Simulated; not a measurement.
# Be2Sn (model cell, started as antifluorite), mode at q = (0, -0.5, -0.5) of 116.1i cm⁻¹, pattern of space group no. 59: energy from the parent against largest atomic shift, fitted and tested on a withheld row

System: Be2Sn (model cell, started as antifluorite), mode at q = (0, -0.5, -0.5) of 116.1i cm⁻¹, pattern of space group no. 59, 2 Sn and 4 Be in the cell. Cell as run: a = 4.074, b = 4.074, c = 5.761 Å, angles 90.0, 90.0, 90.0°, 6 atoms. From the study “What Be2Sn (model cell, started as antifluorite) distorts into”.

Method: DFT PBEsol, scalar-relativistic, plane waves, PAW. Settings shared by all rows: cutoff 420 eV, Methfessel-Paxton occupations, smearing width 0.15 eV. Each path keeps the symmetry of its pattern, so a lower phase may lie along a pattern not tried. Spin-orbit coupling is left out, which can matter for the heavy elements here. A phonon run warned that its eigensolver left some bands unconverged in a pass. The starting cell was built on a prototype and not taken from a measurement, so the phase need not exist.

Results; the value marked ? is withheld:

```tsv
largest atomic shift (Å)	energy from the parent (meV/atom)
0	0.00
0.04	-0.95
0.08	?
0.14	-11.01
0.22	-23.14
0.32	-36.06
0.45	-34.04
0.6	12.60
```

Fit the rows given and predict the energy from the parent at largest atomic shift = 0.08 Å.

**Law.** Measured from the parent, where it is zero, the energy is expanded in even powers of the amplitude, as for a mode whose two signs are alike. In symbols, E = c2 u² + c4 u⁴ + c6 u⁶, with energy from the parent in meV/atom.

**Fit.** Least squares on 6 rows gives c2 = -593.79, c4 = 2564.85 and c6 = -2273.04.

```tsv
largest atomic shift (Å)	computed	fit	computed − fit
0.04	-0.95	-0.944	-0.006
0.14	-11.01	-10.670	-0.340
0.22	-23.14	-22.989	-0.151
0.32	-36.06	-36.350	0.290
0.45	-34.04	-33.942	-0.098
0.6	12.60	12.589	0.011
```

The quadratic term is negative, so the parent is unstable along this mode; the fit's minimum lies at u = 0.378 Å, 39.1 meV/atom down.

**Prediction.** At largest atomic shift = 0.08 Å the law predicts -3.696 meV/atom. The computed value is -3.80 meV/atom, 0.104 below the prediction. The row lies between fitted rows, so this is an interpolation. The miss is smaller than the rms residual of the fit, 0.197.

Wall times in the study that this comes from, which may hold more runs than are used here (PBEsol, Be2Sn, cutoff 420 eV), all on 4 threads of Arm Neoverse V2, shared host:

| run | atoms | k-mesh | q-mesh | runs | wall time |
| --- | --- | --- | --- | --- | --- |
| SCF | 3 | 6×6×6 | – | 1 | 0.41 s |
| cell relaxation | 3 | 12×12×12 | – | 2 | 1.8 to 4.1 s each |
| SCF | 3 | 12×12×12 | – | 1 | 0.87 s |
| DFPT phonons | 3 | 12×12×12 | – | 1 | 8 s |
| DFPT phonons | 3 | 12×12×12 | 4×4×4 | 1 | 3.9 min |
| SCF | 6 | 8×8×6 | – | 9 | 2.3 to 7.9 s each |

[Logs are printed without paths, hosts, clocks, repeated set-up lines and the standing remarks that a program may print on its own settings, such as how far it seeks lower states.]

[Hosts, paths, dates, database ids (printed as entryN), source tags and the programs' standing remarks are cut or masked in the printed files.]
